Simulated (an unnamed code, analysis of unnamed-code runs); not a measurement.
## monolayer PtSe2 with Ga_Pt

Question: what does Ga_Pt cost in monolayer PtSe2, which spin state does it take, and where do its states lie against the vacuum level? Model: a cell of 27 host atoms with 1 Pt taken out and 1 Ga put in, with vacuum above and below.

Method: plane-wave PAW DFT, PBEsol; supercells relaxed in a periodic cell with vacuum, the primitive cell and the final single points with the Coulomb interaction cut along the normal, in the unnamed code.

The database entry behind the starting cell has ideal inner coordinates that were not refined, so it need not match the best structure at ambient conditions.

## (1) The structure

The cell holds 27 atoms: 8 Pt, 18 Se and 1 Ga. Its edges and angles: a = 11.104 Å, b = 11.104 Å, c = 32.000 Å, α = 90.0°, β = 90.0°, γ = 120.0°. It derives from PtSe2 (PtSe2 monolayer (from P-3m1)), repeated 3×3×1. Vacuum lies along c. Nearest the centre at fractional (0.444, 0.556, 0.500): Ga13 at 0.00 Å, Se17 at 2.50 Å, Se18 at 2.50 Å, Se6 at 2.50 Å, Se26 at 2.50 Å, Se14 at 2.50 Å, Se15 at 2.50 Å, Pt4 at 3.70 Å.

As a file:

```xyz
27
Lattice="11.1039 0.0000 0.0000 -5.5520 9.6163 0.0000 0.0000 0.0000 32.0000" Properties=species:S:1:pos:R:3
Pt    0.0000    2.1369   16.0000
Se    0.0000    0.0000   17.2950
Se    1.8507    1.0685   14.7050
Pt   -1.8507    5.3424   16.0000
Se   -1.8507    3.2054   17.2950
Se    0.0000    4.2739   14.7050
Pt   -3.7013    8.5478   16.0000
Se   -3.7013    6.4108   17.2950
Se   -1.8507    7.4793   14.7050
Pt    3.7013    2.1369   16.0000
Se    3.7013    0.0000   17.2950
Se    5.5520    1.0685   14.7050
Ga    1.8507    5.3424   16.0000
Se    1.8507    3.2054   17.2950
Se    3.7013    4.2739   14.7050
Pt    0.0000    8.5478   16.0000
Se    0.0000    6.4108   17.2950
Se    1.8507    7.4793   14.7050
Pt    7.4026    2.1369   16.0000
Se    7.4026    0.0000   17.2950
Se    9.2533    1.0685   14.7050
Pt    5.5520    5.3424   16.0000
Se    5.5520    3.2054   17.2950
Se    7.4026    4.2739   14.7050
Pt    3.7013    8.5478   16.0000
Se    3.7013    6.4108   17.2950
Se    5.5520    7.4793   14.7050
```

The cell's shortest repeat is 11.1 Å.

## (2) The perfect sheet

One layer is cut from the bulk crystal and relaxed, atoms and in-plane cell, with the Coulomb interaction cut along the normal so that the layer doesn't feel its images.

Input file cell/input.yaml:

```yaml
crystal:
  lattice:
    - [3.724, 0.0, 0.0]
    - [-1.862, 3.225079, 0.0]
    - [0.0, 0.0, 26.531]
  atoms:
    - { symbol: Pt, position: [0.3333333, 0.6666667, 0.5] }
    - { symbol: Se, position: [0.0, 0.0, 0.5476989] }
    - { symbol: Se, position: [0.6666667, 0.3333333, 0.4523011] }
  periodic: [true, true, false]
basis:
  ecutwfc: 420
  xc_grid: 2
hamiltonian:
  xc: pbesol
kpoints:
  mp_grid: { grid: [10, 10, 1] }
scf:
  occupations: { method: fermi_dirac, width: 0.02 }
  max_iter: 60
relax:
  f_tol: 0.005
  max_steps: 60
  cell: {}
output:
  forces: true
checkpoint:
  write: "../cell.run"
  compress: false
  write_wavefunctions: false
  write_every: 100000
```

Launch:

```console
> dft run input.yaml --threads 4 --pin off --max-ram 9420MiB --backend cpu --events-out ev --progress --plain --runs-dir out
```

Numbers of over 12 decimals in the logs are rounded to 6 here.

Output:

```text
[... repeated set-up lines and file paths are left out, and long positions are rounded to six places ...]
Warning: crystal.periodic: the lattice vector that does not repeat stood 0.000° off the slab's normal, 26.531 Å along it as the deck builds it. [...]
crystal.periodic: the lattice vector that does not repeat stood 0.000° off the slab's normal, 26.531 Å along it as the deck builds it. [...]
Engine: dft, aarch64-unknown-linux-gnu
Pseudopotentials: kind: paw
Pseudopotential: Pt, paw, valence charge 18, recommended cutoff 420 eV (normal), Pt.paw
Pseudopotential: Se, paw, valence charge 16, recommended cutoff 420 eV (normal), Se.paw
Functional definition: PBEsol
  exchange = pbesol_x
  correlation = pbesol_c
Crystal: 3 atoms, lattice volume = 346.638 Å³
Basis set: ecut = 420 eV, 6817 PW (Γ), exchange–correlation on 50×50×400 points (8 copies of the dense FFT grid, shifted against one another)
Bands: 30, of which v1, the nominal top of the filled ones, is band 25 counted from 1 (24 counted from 0)
Symmetry: 12 space group operations
Space group: P-3m1 (ITA 164), of the structure as read, at distance tolerance 7.0e-5 Å
k-points: 14 of 100
Non-local potential: Pt, projectors of the file, l = 0: 3, l = 1: 2, l = 2: 2, l = 3: 1
Non-local potential: Se, projectors of the file, l = 0: 2, l = 1: 2, l = 2: 3, l = 3: 1
PAW form: soft (Blöchl's): semilocal exchange-correlation on the pseudo side does not see the compensation charge
PAW frozen core: Pt, regenerated for the run's functional, and the local potential with it (the file was generated under x = pbe(κ = 0.804, μ = 0.219515), c = pbe(β = 0.066725))
PAW frozen core: Se, regenerated for the run's functional, and the local potential with it (the file was generated under x = pbe(κ = 0.804, μ = 0.219515), c = pbe(β = 0.066725))
PAW one-centre angular grid: Pt, 590 points (default); XC on 64 Gauss nodes
PAW one-centre angular grid: Se, 590 points (default); XC on 64 Gauss nodes
Initial density: superposition of atomic densities (neutral atoms: chi_scale 0, normalization atom), corrected by the library's trained network
Initial wavefunctions: pseudopotential atomic-orbital guess
Functional: x = pbesol(κ = 0.804, μ = 0.123457), c = pbesol(β = 0.046)
SCF iter   1: F=—  HF=-23233.341665 eV  |F-HF|=—  |Δ(HF+E_count)|=         —  Δρ=1.62e-3  dr2=8.40e-3  ethr=1.77e-3  ⟨swp⟩=14.9  Hψ=2815  notcnv=0
preconditioner: auto → Resta (q_TF=auto, 1.976 Å⁻¹)  ε∞=2.0  [insulator: Δε(μ)=1.493 eV  Ē_g=9.555 eV  σ=0.020 eV  W_gap=1.00  n_scr=36 (ndim 8)  ℏωp=9.4 eV  f_vac=0.787  D(μ)=0.00/eV (n_scr^D=0)  ε∞_Penn≈2.0  vacuum switching on, ρ_ref=6.6e-3 e/Å³]
[...]
relax step   1: F+E_penalty+E_count = -23233.33506041 eV  Δ(F+E_penalty+E_count) = +0.000e0 eV  max|allowed force component| = 1.975e-1 eV/Å  Δτ_max = 0.0000 Å  P = -0.033 N/m  Ω = 346.638 Å³  fix = [c, alpha, beta]  reactions: c -0.000 N/m  (7 SCF iters, dr2 threshold 1.00e-7 eV, accepted)
[...]
relax step   2: F+E_penalty+E_count = -23233.33724602 eV  Δ(F+E_penalty+E_count) = -2.186e-3 eV  max|allowed force component| = 2.196e-1 eV/Å  Δτ_max = 0.0495 Å  P = -0.574 N/m  Ω = 341.830 Å³  energy of the carried Pulay correction = +1.753e-4 eV  fix = [c, alpha, beta]  reactions: c -0.000 N/m  (7 SCF iters, dr2 threshold 3.00e-7 eV, accepted)
[...]
relax step   5: F+E_penalty+E_count = -23233.34113213 eV  Δ(F+E_penalty+E_count) = +1.556e-4 eV  max|allowed force component| = 1.390e-3 eV/Å  Δτ_max = 0.0000 Å  P = -0.030 N/m  Ω = 342.425 Å³  fix = [c, alpha, beta]  reactions: c -0.000 N/m  stress off target by 3.03e-2 N/m on what of the cell is left free  SCF on the basis re-selected at this cell (its energy is not comparable with the rows above)  (6 SCF iters)
basis re-selected at this cell: Δ(F+E_penalty+E_count) = +1.556e-4 eV, ΔP = +0.000 N/m vs the last step (what re-selecting the basis moved, of the pressure what is left beyond the Pulay correction that the steps carried, after the strain that the cell walked [...]
SCF converged after 6 iterations
Free energy (F): -23233.341132 eV
Harris-Foulkes:  -23233.341132 eV  (|F-HF|=1.46e-10)
Internal energy: -23233.341132 eV  (E = F + TS)
E sigma→0 (E₀):  -23233.341132 eV
Fermi energy:    -5.002470 eV
--- Per-component energies (eV) ---
  E_band       = -1852.650938
  E_kinetic    = 874.442880
  E_local      = -119240.572259  (includes V_loc(G=0)·N_el)
  E_nonlocal   = -981.594882
  E_hartree    = 58925.556595
  E_xc         = -466.688711
  E_vxc        = -498.146734  (∫ρ·V_xc dr)
  E_paw        = -13053.181658  (= ΣΔE_a)
  E_vpaw       = 142.107833  (= ΣTr[D̂ρ^β])
  E_aug_tail   = -0.000992  (compensation charges beyond the density's cutoff)
  E_ewald      = 50706.394013
  E_core_change = 2.303882  (= ΣΔE_core)
  E_smearing   = -0.000000  (= −TS)
  E_closure    = 0.000000  (closes the sum)
  Σ components = -23233.341132   (vs F -23233.341132, Δ=0.00e0)
--- Forces (eV/Å), atoms counted from 1 ---
  atom   1  Pt     0.00000000     0.00000000     0.00000000
  atom   2  Se    -0.00000000     0.00000000    -0.00139028
  atom   3  Se     0.00000000    -0.00000000     0.00139028
  max |Σ_I F_I| component: 0.00e0 eV/Å
--- 2D stress c σ (N/m, compression-positive) ---
       -0.030253      -0.000000      -0.000000
       -0.000000      -0.030253       0.000000
       -0.000000       0.000000      -0.000000
  P = ½ c Tr σ = -0.0303 N/m
--- Relaxed structure (4 steps of the walk, 4 accepted, 1 SCFs on fresh bases) ---
  F+E_penalty+E_count = -23233.34113213 eV   max|allowed force component| = 1.390e-3 eV/Å   (the final SCF, on the basis selected at the relaxed cell)
  cell:  # Å, volume = 342.4254 Å³
    - [3.701302, 0, 0]
    - [-1.850651, 3.205421, 0]
    - [0, 0, 28.861998]
  atoms:
    - { symbol: Pt, position: [0.333333, 0.666667, 0.459618] }
    - { symbol: Se, position: [5.856741052821881e-19, 0, 0.504486] }
    - { symbol: Se, position: [0.666667, 0.333333, 0.414751] }
```

The job ended after 10 s (4 threads of Arm Neoverse V1, shared host; peak memory 0.69 GiB; 39 s of CPU time).

The in-plane vectors went from 3.724 and 3.724 Å, as in the bulk, to 3.701 and 3.701 Å; the layer is 2.59 Å thick between its outer atoms.

## (3) Does the sheet stay flat and symmetric?

The defect-free supercell is relaxed from atoms displaced by 0.08 Å at random. A buckling or a charge-density wave of the sheet itself would otherwise be counted to the defect.

Input file pristine.relax/input.yaml:

```yaml
crystal:
  lattice:
    - [11.1039046661, 0.0, 0.0]
    - [-5.5519523331, 9.6162635221, 0.0]
    - [0.0, 0.0, 15.0]
  atoms:
    - { symbol: Pt, position: [0.1111111111, 0.2222222222, 0.5] }
    - { symbol: Se, position: [0.0, 0.0, 0.58633115] }
    - { symbol: Se, position: [0.2222222222, 0.1111111111, 0.41366885] }
    - { symbol: Pt, position: [0.1111111111, 0.5555555556, 0.5] }
[... 17 atom lines left out ...]
    - { symbol: Pt, position: [0.7777777778, 0.5555555556, 0.5] }
    - { symbol: Se, position: [0.6666666667, 0.3333333333, 0.58633115] }
    - { symbol: Se, position: [0.8888888889, 0.4444444444, 0.41366885] }
    - { symbol: Pt, position: [0.7777777778, 0.8888888889, 0.5] }
    - { symbol: Se, position: [0.6666666667, 0.6666666667, 0.58633115] }
    - { symbol: Se, position: [0.8888888889, 0.7777777778, 0.41366885] }
basis:
  ecutwfc: 420
  xc_grid: 2
hamiltonian:
  xc: pbesol
kpoints:
  mp_grid: { grid: [2, 2, 1] }
scf:
  occupations: { method: fermi_dirac, width: 0.01 }
  max_iter: 60
output:
  forces: true
relax:
  f_tol: 0.015
  max_steps: 100
  random_displacement: { amplitude: 0.08, seed: 7806 }
```

Output:

```text
[...]
Crystal: 27 atoms, lattice volume = 1601.671 Å³
Basis set: ecut = 420 eV, 31365 PW (Γ), exchange–correlation on 150×150×216 points (8 copies of the dense FFT grid, shifted against one another)
Bands: 270, of which v1, the nominal top of the filled ones, is band 225 counted from 1 (224 counted from 0)
Symmetry: 1 space group operations
k-points: 4
[...]
SCF iter   1: F=—  HF=-209098.838749 eV  |F-HF|=—  |Δ(HF+E_count)|=         —  Δρ=2.48e-3  dr2=1.03e-1  ethr=1.77e-3  ⟨swp⟩=7.8  Hψ=3813  notcnv=0  defer=107
[...]
SCF iter   8: F=-209098.813327 eV  HF=-209098.813325 eV  |F-HF|=1.04e-6  |Δ(HF+E_count)|=   1.10e-7  Δρ=8.78e-6  dr2=1.55e-6  ethr=1.25e-9  ⟨swp⟩=3.0  Hψ=3507  notcnv=0
SCF 1 converged in 8 iterations: F = -209098.813327 eV  dr2 = 1.55e-6
[...]
- { symbol: Pt, position: [0.111442, 0.554911, 0.499056] }
    - { symbol: Se, position: [0.000336, 0.332676, 0.585296] }
    - { symbol: Se, position: [0.222555, 0.443811, 0.412794] }
    - { symbol: Pt, position: [0.111439, 0.888242, 0.499041] }
    - { symbol: Se, position: [0.000337, 0.666033, 0.585307] }
    - { symbol: Se, position: [0.222547, 0.777124, 0.412796] }
    - { symbol: Pt, position: [0.444771, 0.221574, 0.499038] }
    - { symbol: Se, position: [0.333662, -0.000643, 0.585290] }
    - { symbol: Se, position: [0.555889, 0.110463, 0.412793] }
    - { symbol: Pt, position: [0.444774, 0.554910, 0.499050] }
[...]
- { symbol: Pt, position: [0.444773, 0.888240, 0.499046] }
[...]
- { symbol: Pt, position: [0.778105, 0.221573, 0.499052] }
[...]
- { symbol: Pt, position: [0.778105, 0.554909, 0.499062] }
    - { symbol: Se, position: [0.666984, 0.332677, 0.585304] }
    - { symbol: Se, position: [0.889218, 0.443804, 0.412809] }
    - { symbol: Pt, position: [0.778105, 0.888239, 0.499049] }
    - { symbol: Se, position: [0.666991, 0.666021, 0.585309] }
    - { symbol: Se, position: [0.889208, 0.777118, 0.412801] }
[key lines of the parts left out:]
SCF converged after 6 iterations
Free energy (F): -209100.060348 eV
Fermi energy:    1.188792 eV
```

It took 2.3 min on 4 threads; peak memory 6.5 GiB; 9 min of CPU time.

A first try of the k-points missed the dense mesh's energy by 35 meV an atom, so the mesh was refined. At a 2×2×1 Γ-centred mesh the symmetric supercell lies within 1 meV an atom of the primitive cell's dense mesh.

It returns to the energy of the symmetric cell, so the symmetric sheet is kept as the host.

## (4) Band edges against the vacuum level

With the interaction cut along the normal, the potential far from the sheet is the zero of energy, so band edges and defect states of different cells share one scale, as long as a cell has no dipole along the normal.

Input file host/input.yaml:

```yaml
crystal:
  lattice:
    - [3.7013015554, 0.0, 0.0]
    - [-1.8506507777, 3.205421174, 0.0]
    - [0.0, 0.0, 32.0]
  atoms:
    - { symbol: Pt, position: [0.3333333333, 0.6666666667, 0.5] }
    - { symbol: Se, position: [0.0, 0.0, 0.5404677266] }
    - { symbol: Se, position: [0.6666666667, 0.3333333333, 0.4595322734] }
  periodic: [true, true, false]
basis:
  ecutwfc: 420
  xc_grid: 2
hamiltonian:
  xc: pbesol
kpoints:
  mp_grid: { grid: [6, 6, 1] }
  band_path: { path: [VBM, CBM], npoints: 1 }
scf:
  occupations: { method: fixed }
  max_iter: 60
output:
  forces: true
  eigenvalues: true
  write_potential: true
  volumetric_format: npy
```

Output:

```text
[...]
Crystal: 3 atoms, lattice volume = 379.655 Å³
Basis set: ecut = 420 eV, 7451 PW (Γ), exchange–correlation on 50×50×432 points (8 copies of the dense FFT grid, shifted against one another)
Bands: 30, of which v1, the nominal top of the filled ones, is band 25 counted from 1 (24 counted from 0)
Symmetry: 12 space group operations
[...]
k-points: 7 of 36
[...]
SCF iter   1: F=—  HF=-23233.347182 eV  |F-HF|=—  |Δ(HF+E_count)|=         —  Δρ=1.50e-3  dr2=7.49e-3  ethr=1.77e-3  ⟨swp⟩=6.7  Hψ=920  notcnv=0  defer=21
[...]
SCF iter   6: F=-23233.340027 eV  HF=-23233.340027 eV  |F-HF|=1.15e-7  |Δ(HF+E_count)|=   2.87e-6  Δρ=3.65e-6  dr2=6.48e-8  ethr=2.00e-10  ⟨swp⟩=30.3  Hψ=2696  notcnv=0
SCF 1 converged in 6 iterations: F = -23233.340027 eV  dr2 = 6.48e-8
[...]
NSCF: frozen V_eff on 7 k-points
[...]
WARN: The input density's exchange-correlation potential varies sharply where the density is thin. Do not read a vacuum level from v_tot or v_xc, or from such a field of the output density. [...]
SCF converged after 6 iterations
Free energy (F): -23233.340027 eV
[...]
Internal energy: -23233.340027 eV  (E = F + TS)
E sigma→0 (E₀):  -23233.340027 eV
Fermi energy:    -5.745369 eV
[...]
--- Forces (eV/Å), atoms counted from 1 ---
  atom   1  Pt     0.00000000     0.00000000     0.00000000
  atom   2  Se    -0.00000000    -0.00000000    -0.01440357
  atom   3  Se     0.00000000     0.00000000     0.01440357
  max |Σ_I F_I| component: 1.16e-18 eV/Å
--- Band table (eV; the first three rows and the last of 7) ---
[...]
[... further k-points left out ...]
  ° read free of the cell's end (the report's vacuum.weakly_bound_levels)
```

It took 6.3 s on 4 threads; peak memory 0.67 GiB.

In the SCF lines HF is the Harris–Foulkes energy and dr2 the Hartree energy of the density residual, in eV; the loop may stop once dr2 is under the threshold and the program's other checks hold. Hψ counts applications of the Hamiltonian.

The band edges were searched for over the zone, on the density of this mesh. The valence top lies 5.74 eV and the conduction bottom 4.35 eV below the vacuum level: a gap of 1.39 eV.

(Continued in part 2 of 3.)

[Logs are printed without paths, hosts, clocks, repeated set-up lines and the standing remarks that a program may print on its own settings, such as how far it seeks lower states.]

[Hosts, paths, dates, database ids (printed as entryN), source tags and the programs' standing remarks are cut or masked in the printed files.]

[Maps of the electrostatic potential energy from the unnamed code leave out the sawtooth potential of an applied field or a dipole correction, so their vacuum need not be flat.]
